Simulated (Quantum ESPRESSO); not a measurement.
# Mg(0001), 4 layers: test of the smearing, part 2 of 3

Which setting serves for Mg(0001), 4 layers? The runs below step through one kind of setting.

Quantum ESPRESSO 7.5; plane-wave DFT, PBE, GBRV ultrasoft pseudopotentials.

So far. Step 2 (Self-consistent run: mv smearing, 0.01 Ry): Inside the slab this potential holds the local part of the pseudopotentials, which can be repulsive at the nuclei; only its value in the vacuum has a meaning of its own. Step 3 (Self-consistent run: mv smearing, 0.02 Ry): Counted from each run's own zero (the Fermi level), the vacuum level differs from the first run's by -39 meV.

### Step 4. Self-consistent run: mv smearing, 0.04 Ry

c2.in reads:

```
&control
  prefix = 'c2'
  outdir = './out'
  pseudo_dir = './pseudo'
  calculation = 'scf'
  tprnfor = .true.
/
&system
  ibrav = 0
  nat = 4
  ntyp = 1
  ecutwfc = 40
  ecutrho = 200
  occupations = 'smearing'
  smearing = 'mv'
  degauss = 0.04
  assume_isolated = 'esm'
  esm_bc = 'bc1'
/
&electrons
  conv_thr = 1e-07
  mixing_beta = 0.4
  electron_maxstep = 120
  mixing_mode = 'local-TF'
/
ATOMIC_SPECIES
  Mg  24.3050  mg_pbe_v1.4.uspp.F.UPF
CELL_PARAMETERS angstrom
  3.21000000000000 0.00000000000000 0.00000000000000
  1.60500000000000 2.77994154614805 0.00000000000000
  0.00000000000000 0.00000000000000 23.81956000000000
ATOMIC_POSITIONS crystal
  Mg  0.666666666700 0.666666666700 -0.164141571045
  Mg  0.000000000000 0.000000000000 -0.054713857015
  Mg  0.666666666700 0.666666666700 0.054713857015
  Mg  0.000000000000 0.000000000000 0.164141571045
K_POINTS automatic
  12 12 1 0 0 0
```

On the command line:

```bash
OMP_NUM_THREADS=1 mpirun -n 4 pw.x -nk 4 -in c2.in > c2.out
```

Output:

```text
[banner, memory and clock lines left out]
Program PWSCF v.7.5 starts
[...]
Message from routine setup:
[...]
number of electrons       =        40.00
     number of Kohn-Sham states=           24
     kinetic-energy cutoff     =      40.0000  Ry
     charge density cutoff     =     200.0000  Ry
[...]
number of k points=    19  Marzari-Vanderbilt smearing, width (Ry)=  0.0400
[...]
Dense  grid:    68669 G-vectors     FFT dimensions: (  27,  27, 216)
[...]
negative rho (up, down):  6.451E-04 0.000E+00
     Starting wfcs are   20 randomized atomic wfcs +    4 random wfcs
[...]
negative rho (up, down):  4.554E-04 0.000E+00
[...]
estimated scf accuracy    <       0.51535433 Ry
[...]
negative rho (up, down):  5.525E-03 0.000E+00
[...]
estimated scf accuracy    <       0.29209894 Ry
[...]
negative rho (up, down):  6.579E-03 0.000E+00
[...]
estimated scf accuracy    <       0.02546269 Ry
[...]
negative rho (up, down):  1.039E-02 0.000E+00
[...]
estimated scf accuracy    <       0.01448772 Ry
[...]
negative rho (up, down):  1.078E-02 0.000E+00
[...]
estimated scf accuracy    <       0.00761782 Ry
[...]
negative rho (up, down):  9.010E-03 0.000E+00
[...]
estimated scf accuracy    <       0.00078559 Ry
[...]
negative rho (up, down):  7.548E-03 0.000E+00
[...]
estimated scf accuracy    <       0.00021426 Ry
[...]
negative rho (up, down):  3.422E-03 0.000E+00
[...]
estimated scf accuracy    <       0.00014865 Ry
[...]
negative rho (up, down):  1.161E-03 0.000E+00
[...]
estimated scf accuracy    <       0.00003604 Ry
[...]
negative rho (up, down):  2.718E-04 0.000E+00
[...]
estimated scf accuracy    <       0.00000812 Ry
[...]
negative rho (up, down):  6.657E-05 0.000E+00
[...]
estimated scf accuracy    <       0.00000063 Ry
[...]
negative rho (up, down):  3.793E-05 0.000E+00
[...]
estimated scf accuracy    <       0.00000031 Ry
[...]
negative rho (up, down):  4.420E-05 0.000E+00
[...]
estimated scf accuracy    <       0.00000016 Ry
[...]
negative rho (up, down):  4.008E-05 0.000E+00
[...]
the Fermi energy is    -3.7619 ev
!    total energy              =    -501.24932892 Ry
     estimated scf accuracy    <       0.00000002 Ry
     smearing contrib. (-TS)   =       0.00013728 Ry
     internal energy E=F+TS    =    -501.24946620 Ry
[...]
one-electron contribution =    3619.58064446 Ry
     hartree contribution      =   -1832.41900516 Ry
     xc contribution           =     -67.40060750 Ry
     ewald contribution        =   -2221.01049800 Ry
     convergence has been achieved in  14 iterations
[...]
Total force =     0.002107     Total SCF correction =     0.000461
[...]
```

Run time: 76 s. Hardware: 4 MPI ranks of Arm Neoverse N1, shared host; peak memory 0.43 GiB; 5.1 min of CPU time.

Numbers from this step:

```
free energy                                                    : -6819.8445 eV
Fermi energy                                                   : -3.762 eV
vacuum line at the lower end of the cell, over the Fermi level : 3.762 eV
vacuum line at the upper end of the cell, over the Fermi level : 3.762 eV
```

The program's own clock; routines nest. Time by routine:

| routine | wall time (s) | calls |
| --- | --- | --- |
| PWSCF | 75.83 | 1 |
| electrons | 73.87 | 1 |
| c_bands | 54.71 | 14 |
| cegterg | 45.06 | 70 |
| h_psi | 35.74 | 913 |
| fftw | 32.27 | 14558 |
| vloc_psi | 30.91 | 913 |
| mix_rho | 9.44 | 14 |
| sum_band | 6.52 | 14 |
| ffts | 6.37 | 1628 |
| calbec | 2.97 | 1003 |
| add_vuspsi | 2.41 | 913 |
| s_psi | 2.36 | 913 |
| h_psi:calbec | 2.34 | 913 |

Counted from each run's own zero (the Fermi level), the vacuum level differs from the first run's by -61 meV.

### Step 5. Ground state: mp smearing, 0.02 Ry

c3.in, as its differences from the input of step 4:

```diff
@@ -1,3 +1,3 @@
 &control
-  prefix = 'c2'
+  prefix = 'c3'
   outdir = './out'
@@ -14,4 +14,4 @@
   occupations = 'smearing'
-  smearing = 'mv'
-  degauss = 0.04
+  smearing = 'mp'
+  degauss = 0.02
   assume_isolated = 'esm'
```

On the command line:

```bash
OMP_NUM_THREADS=1 mpirun -n 4 pw.x -nk 4 -in c3.in > c3.out
```

Output:

```text
[banner, memory and clock lines left out]
Program PWSCF v.7.5 starts
[...]
Message from routine setup:
[...]
number of electrons       =        40.00
     number of Kohn-Sham states=           24
     kinetic-energy cutoff     =      40.0000  Ry
     charge density cutoff     =     200.0000  Ry
[...]
number of k points=    19  Methfessel-Paxton smearing, width (Ry)=  0.0200
[...]
Dense  grid:    68669 G-vectors     FFT dimensions: (  27,  27, 216)
[...]
negative rho (up, down):  6.451E-04 0.000E+00
     Starting wfcs are   20 randomized atomic wfcs +    4 random wfcs
[...]
negative rho (up, down):  5.318E-04 0.000E+00
[...]
estimated scf accuracy    <       0.51424879 Ry
[...]
negative rho (up, down):  7.419E-03 0.000E+00
[...]
estimated scf accuracy    <       0.29171469 Ry
[...]
negative rho (up, down):  1.165E-02 0.000E+00
[...]
estimated scf accuracy    <       0.02452980 Ry
[...]
negative rho (up, down):  1.265E-02 0.000E+00
[...]
estimated scf accuracy    <       0.00691124 Ry
[...]
negative rho (up, down):  1.230E-02 0.000E+00
[...]
estimated scf accuracy    <       0.00117547 Ry
[...]
negative rho (up, down):  1.057E-02 0.000E+00
[...]
estimated scf accuracy    <       0.00055131 Ry
[...]
negative rho (up, down):  6.295E-03 0.000E+00
[...]
estimated scf accuracy    <       0.00035741 Ry
[...]
negative rho (up, down):  2.739E-03 0.000E+00
[...]
estimated scf accuracy    <       0.00042916 Ry
[...]
negative rho (up, down):  1.374E-03 0.000E+00
[...]
estimated scf accuracy    <       0.00005916 Ry
[...]
negative rho (up, down):  1.176E-03 0.000E+00
[...]
estimated scf accuracy    <       0.00003023 Ry
[...]
negative rho (up, down):  1.068E-04 0.000E+00
[...]
estimated scf accuracy    <       0.00001927 Ry
[...]
negative rho (up, down):  3.165E-05 0.000E+00
[...]
estimated scf accuracy    <       0.00000089 Ry
[...]
negative rho (up, down):  4.024E-05 0.000E+00
[...]
estimated scf accuracy    <       0.00000016 Ry
[...]
negative rho (up, down):  4.024E-05 0.000E+00
[...]
the Fermi energy is    -3.8045 ev
!    total energy              =    -501.24868496 Ry
     estimated scf accuracy    <       0.00000006 Ry
     smearing contrib. (-TS)   =      -0.00094603 Ry
     internal energy E=F+TS    =    -501.24773893 Ry
[...]
one-electron contribution =    3619.66199041 Ry
     hartree contribution      =   -1832.49942294 Ry
     xc contribution           =     -67.39980840 Ry
     ewald contribution        =   -2221.01049800 Ry
     convergence has been achieved in  14 iterations
[...]
Total force =     0.003778     Total SCF correction =     0.001094
[...]
```

Elapsed: 76 s, on 4 MPI ranks; peak memory 0.58 GiB; 5.1 min of CPU time.

Read from the output:

```
free energy                                                    : -6819.8358 eV
Fermi energy                                                   : -3.804 eV
vacuum line at the lower end of the cell, over the Fermi level : 3.805 eV
vacuum line at the upper end of the cell, over the Fermi level : 3.805 eV
```

The program's own clock; routines nest. Time by routine:

```
     routine  wall time (s)  calls
       PWSCF          75.53      1
   electrons          73.53      1
     c_bands          54.18     14
     cegterg          44.19     70
       h_psi          34.91    946
        fftw          31.61  14340
    vloc_psi          30.11    946
     mix_rho            9.5     14
    sum_band           6.62     14
        ffts           6.41   1618
      calbec           2.93   1036
  add_vuspsi           2.43    946
       s_psi           2.34    946
h_psi:calbec           2.29    946
```

Counted from each run's own zero (the Fermi level), the vacuum level differs from the first run's by -18 meV.

### Step 6. Self-consistent run: gaussian smearing, 0.01 Ry

c4.in, as its differences from the input of step 5:

```diff
@@ -1,3 +1,3 @@
 &control
-  prefix = 'c3'
+  prefix = 'c4'
   outdir = './out'
@@ -14,4 +14,4 @@
   occupations = 'smearing'
-  smearing = 'mp'
-  degauss = 0.02
+  smearing = 'gaussian'
+  degauss = 0.01
   assume_isolated = 'esm'
```

On the command line:

```bash
OMP_NUM_THREADS=1 mpirun -n 4 pw.x -nk 4 -in c4.in > c4.out
```

Output:

```text
[banner, memory and clock lines left out]
Program PWSCF v.7.5 starts
[...]
Message from routine setup:
[...]
number of electrons       =        40.00
     number of Kohn-Sham states=           24
     kinetic-energy cutoff     =      40.0000  Ry
     charge density cutoff     =     200.0000  Ry
[...]
number of k points=    19  Gaussian smearing, width (Ry)=  0.0100
[...]
Dense  grid:    68669 G-vectors     FFT dimensions: (  27,  27, 216)
[...]
negative rho (up, down):  6.451E-04 0.000E+00
     Starting wfcs are   20 randomized atomic wfcs +    4 random wfcs
[...]
negative rho (up, down):  5.655E-04 0.000E+00
[...]
estimated scf accuracy    <       0.51422829 Ry
[...]
negative rho (up, down):  6.713E-03 0.000E+00
[...]
estimated scf accuracy    <       0.29171022 Ry
[...]
negative rho (up, down):  9.180E-03 0.000E+00
[...]
estimated scf accuracy    <       0.02486899 Ry
[...]
negative rho (up, down):  8.816E-03 0.000E+00
[...]
estimated scf accuracy    <       0.00716015 Ry
[...]
negative rho (up, down):  8.296E-03 0.000E+00
[...]
estimated scf accuracy    <       0.00134818 Ry
[...]
negative rho (up, down):  5.853E-03 0.000E+00
[...]
estimated scf accuracy    <       0.00052830 Ry
[...]
negative rho (up, down):  4.583E-03 0.000E+00
[...]
estimated scf accuracy    <       0.00012120 Ry
[...]
negative rho (up, down):  2.291E-03 0.000E+00
[...]
estimated scf accuracy    <       0.00025226 Ry
[...]
negative rho (up, down):  1.470E-03 0.000E+00
[...]
estimated scf accuracy    <       0.00001913 Ry
[...]
negative rho (up, down):  3.802E-04 0.000E+00
[...]
estimated scf accuracy    <       0.00001815 Ry
[...]
negative rho (up, down):  5.377E-05 0.000E+00
[...]
estimated scf accuracy    <       0.00000136 Ry
[...]
negative rho (up, down):  4.314E-05 0.000E+00
[...]
estimated scf accuracy    <       0.00000027 Ry
[...]
negative rho (up, down):  4.166E-05 0.000E+00
[...]
estimated scf accuracy    <       0.00000043 Ry
[...]
negative rho (up, down):  4.123E-05 0.000E+00
[...]
estimated scf accuracy    <       0.00000016 Ry
[...]
negative rho (up, down):  4.018E-05 0.000E+00
[...]
the Fermi energy is    -3.8152 ev
!    total energy              =    -501.24930984 Ry
     estimated scf accuracy    <       0.00000002 Ry
     smearing contrib. (-TS)   =      -0.00164658 Ry
     internal energy E=F+TS    =    -501.24766327 Ry
[...]
one-electron contribution =    3619.71127053 Ry
     hartree contribution      =   -1832.54902905 Ry
     xc contribution           =     -67.39940674 Ry
     ewald contribution        =   -2221.01049800 Ry
     convergence has been achieved in  15 iterations
[...]
Total force =     0.003765     Total SCF correction =     0.000354
[...]
```

The job ended after 78 s (4 MPI ranks; peak memory 0.55 GiB; 5.2 min of CPU time).

This step gave:

* free energy: -6819.8443 eV
* energy at zero smearing: -6819.8331 eV
* Fermi energy: -3.815 eV
* vacuum line at the lower end of the cell, over the Fermi level: 3.815 eV
* vacuum line at the upper end of the cell, over the Fermi level: 3.815 eV

The program's own clock; routines nest. Time by routine:

```
     routine  wall time (s)  calls
       PWSCF          77.79      1
   electrons           75.8      1
     c_bands          55.23     15
     cegterg          46.54     75
       h_psi          36.86    950
        fftw          33.38  15230
    vloc_psi          31.84    950
     mix_rho          10.16     15
    sum_band           6.98     15
        ffts           6.86   1753
      calbec           3.07   1045
  add_vuspsi           2.53    950
       s_psi           2.44    950
h_psi:calbec            2.4    950
```

Counted from each run's own zero (the Fermi level), the vacuum level differs from the first run's by -7 meV.

### Step 7. Self-consistent run: gaussian smearing, 0.03 Ry

c5.in, as its differences from the input of step 6:

```diff
@@ -1,3 +1,3 @@
 &control
-  prefix = 'c4'
+  prefix = 'c5'
   outdir = './out'
@@ -15,3 +15,3 @@
   smearing = 'gaussian'
-  degauss = 0.01
+  degauss = 0.03
   assume_isolated = 'esm'
```

On the command line:

```bash
OMP_NUM_THREADS=1 mpirun -n 4 pw.x -nk 4 -in c5.in > c5.out
```

Output:

```text
[banner, memory and clock lines left out]
Program PWSCF v.7.5 starts
[...]
Message from routine setup:
[...]
number of electrons       =        40.00
     number of Kohn-Sham states=           24
     kinetic-energy cutoff     =      40.0000  Ry
     charge density cutoff     =     200.0000  Ry
[...]
number of k points=    19  Gaussian smearing, width (Ry)=  0.0300
[...]
Dense  grid:    68669 G-vectors     FFT dimensions: (  27,  27, 216)
[...]
negative rho (up, down):  6.451E-04 0.000E+00
     Starting wfcs are   20 randomized atomic wfcs +    4 random wfcs
[...]
negative rho (up, down):  4.159E-04 0.000E+00
[...]
estimated scf accuracy    <       0.51523140 Ry
[...]
negative rho (up, down):  5.612E-03 0.000E+00
[...]
estimated scf accuracy    <       0.29247168 Ry
[...]
negative rho (up, down):  6.647E-03 0.000E+00
[...]
estimated scf accuracy    <       0.02522401 Ry
[...]
negative rho (up, down):  1.014E-02 0.000E+00
[...]
estimated scf accuracy    <       0.01428788 Ry
[...]
negative rho (up, down):  1.066E-02 0.000E+00
[...]
estimated scf accuracy    <       0.00744906 Ry
[...]
negative rho (up, down):  8.877E-03 0.000E+00
[...]
estimated scf accuracy    <       0.00077158 Ry
[...]
negative rho (up, down):  7.338E-03 0.000E+00
[...]
estimated scf accuracy    <       0.00020931 Ry
[...]
negative rho (up, down):  3.464E-03 0.000E+00
[...]
estimated scf accuracy    <       0.00014063 Ry
[...]
negative rho (up, down):  1.223E-03 0.000E+00
[...]
estimated scf accuracy    <       0.00003600 Ry
[...]
negative rho (up, down):  4.008E-04 0.000E+00
[...]
estimated scf accuracy    <       0.00000599 Ry
[...]
negative rho (up, down):  4.468E-05 0.000E+00
[...]
estimated scf accuracy    <       0.00000079 Ry
[...]
negative rho (up, down):  3.345E-05 0.000E+00
[...]
estimated scf accuracy    <       0.00000021 Ry
[...]
negative rho (up, down):  3.889E-05 0.000E+00
[...]
estimated scf accuracy    <       0.00000021 Ry
[...]
negative rho (up, down):  4.007E-05 0.000E+00
[...]
the Fermi energy is    -3.7715 ev
!    total energy              =    -501.25520969 Ry
     estimated scf accuracy    <       0.00000005 Ry
     smearing contrib. (-TS)   =      -0.01197826 Ry
     internal energy E=F+TS    =    -501.24323143 Ry
[...]
one-electron contribution =    3619.60124896 Ry
     hartree contribution      =   -1832.43357980 Ry
     xc contribution           =     -67.40040259 Ry
     ewald contribution        =   -2221.01049800 Ry
     convergence has been achieved in  14 iterations
[...]
Total force =     0.002540     Total SCF correction =     0.000422
[...]
```

The job ended after 80 s (4 MPI ranks; peak memory 0.57 GiB).

This step gave:

| Item | Value |
| --- | --- |
| free energy | -6819.9246 eV |
| energy at zero smearing | -6819.8431 eV |
| Fermi energy | -3.772 eV |
| vacuum line at the lower end of the cell, over the Fermi level | 3.772 eV |
| vacuum line at the upper end of the cell, over the Fermi level | 3.772 eV |

The program's own clock; routines nest. Time by routine:

| routine | wall time (s) | calls |
| --- | --- | --- |
| PWSCF | 79.03 | 1 |
| electrons | 77.06 | 1 |
| c_bands | 57.12 | 14 |
| cegterg | 47.31 | 70 |
| h_psi | 37.53 | 932 |
| fftw | 33.78 | 14606 |
| vloc_psi | 32.5 | 932 |
| mix_rho | 9.94 | 14 |
| sum_band | 6.73 | 14 |
| ffts | 6.71 | 1628 |
| calbec | 3.06 | 1022 |
| add_vuspsi | 2.52 | 932 |
| s_psi | 2.44 | 932 |
| h_psi:calbec | 2.42 | 932 |

Counted from each run's own zero (the Fermi level), the vacuum level differs from the first run's by -51 meV.

### Step 8. SCF with pw.x: fd smearing, 0.002 Ry

c6.in, as its differences from the input of step 7:

```diff
@@ -1,3 +1,3 @@
 &control
-  prefix = 'c5'
+  prefix = 'c6'
   outdir = './out'
@@ -14,4 +14,4 @@
   occupations = 'smearing'
-  smearing = 'gaussian'
-  degauss = 0.03
+  smearing = 'fd'
+  degauss = 0.002
   assume_isolated = 'esm'
```

On the command line:

```bash
OMP_NUM_THREADS=1 mpirun -n 4 pw.x -nk 4 -in c6.in > c6.out
```

Output:

```text
[banner, memory and clock lines left out]
Program PWSCF v.7.5 starts
[...]
Message from routine setup:
[...]
number of electrons       =        40.00
     number of Kohn-Sham states=           24
     kinetic-energy cutoff     =      40.0000  Ry
     charge density cutoff     =     200.0000  Ry
[...]
number of k points=    19  Fermi-Dirac smearing, width (Ry)=  0.0020
[...]
Dense  grid:    68669 G-vectors     FFT dimensions: (  27,  27, 216)
[...]
negative rho (up, down):  6.451E-04 0.000E+00
     Starting wfcs are   20 randomized atomic wfcs +    4 random wfcs
[...]
negative rho (up, down):  5.997E-04 0.000E+00
[...]
estimated scf accuracy    <       0.51411824 Ry
[...]
negative rho (up, down):  7.271E-03 0.000E+00
[...]
estimated scf accuracy    <       0.29224824 Ry
[...]
negative rho (up, down):  1.029E-02 0.000E+00
[...]
estimated scf accuracy    <       0.02544574 Ry
[...]
negative rho (up, down):  1.061E-02 0.000E+00
[...]
estimated scf accuracy    <       0.00752662 Ry
[...]
negative rho (up, down):  1.061E-02 0.000E+00
[...]
estimated scf accuracy    <       0.00154231 Ry
[...]
negative rho (up, down):  7.830E-03 0.000E+00
[...]
estimated scf accuracy    <       0.00071294 Ry
[...]
negative rho (up, down):  6.027E-03 0.000E+00
[...]
estimated scf accuracy    <       0.00029271 Ry
[...]
negative rho (up, down):  1.966E-03 0.000E+00
[...]
estimated scf accuracy    <       0.00047629 Ry
[...]
negative rho (up, down):  1.275E-03 0.000E+00
[...]
estimated scf accuracy    <       0.00003462 Ry
[...]
negative rho (up, down):  9.520E-04 0.000E+00
[...]
estimated scf accuracy    <       0.00000952 Ry
[...]
negative rho (up, down):  8.429E-05 0.000E+00
[...]
estimated scf accuracy    <       0.00000506 Ry
[...]
negative rho (up, down):  5.799E-05 0.000E+00
[...]
estimated scf accuracy    <       0.00000011 Ry
[...]
negative rho (up, down):  5.180E-05 0.000E+00
[...]
estimated scf accuracy    <       0.00000014 Ry
[...]
negative rho (up, down):  4.023E-05 0.000E+00
[...]
the Fermi energy is    -3.8498 ev
!    total energy              =    -501.24877488 Ry
     estimated scf accuracy    <       0.00000004 Ry
     smearing contrib. (-TS)   =      -0.00030907 Ry
     internal energy E=F+TS    =    -501.24846582 Ry
[...]
one-electron contribution =    3619.85585808 Ry
     hartree contribution      =   -1832.69532278 Ry
     xc contribution           =     -67.39850312 Ry
     ewald contribution        =   -2221.01049800 Ry
     convergence has been achieved in  14 iterations
[...]
Total force =     0.005267     Total SCF correction =     0.000423
[...]
```

Run time: 77 s. Hardware: 4 MPI ranks; peak memory 0.58 GiB.

Read from the output:

| Quantity | Value |
| --- | --- |
| free energy | -6819.8370 eV |
| energy at zero smearing | -6819.8349 eV |
| Fermi energy | -3.850 eV |
| vacuum line at the lower end of the cell, over the Fermi level | 3.850 eV |
| vacuum line at the upper end of the cell, over the Fermi level | 3.850 eV |

The program's own clock; routines nest. Time by routine:

| routine | wall time (s) | calls |
| --- | --- | --- |
| PWSCF | 76.32 | 1 |
| electrons | 74.37 | 1 |
| c_bands | 55.15 | 14 |
| cegterg | 45.46 | 70 |
| h_psi | 35.82 | 979 |
| fftw | 32.19 | 14764 |
| vloc_psi | 30.86 | 979 |
| mix_rho | 9.43 | 14 |
| sum_band | 6.55 | 14 |
| ffts | 6.36 | 1628 |
| calbec | 3.01 | 1069 |
| add_vuspsi | 2.49 | 979 |
| s_psi | 2.41 | 979 |
| h_psi:calbec | 2.38 | 979 |

Counted from each run's own zero (the Fermi level), the vacuum level differs from the first run's by +27 meV.

[end of part 2 of 3]

[Logs are printed without paths, hosts, clocks, repeated set-up lines and the standing remarks that a program may print on its own settings, such as how far it seeks lower states.]

[Hosts, paths, dates, database ids (printed as entryN), source tags and the programs' standing remarks are cut or masked in the printed files.]

[Maps of the electrostatic potential energy from the unnamed code leave out the sawtooth potential of an applied field or a dipole correction, so their vacuum need not be flat; planar profiles and work functions include it.]
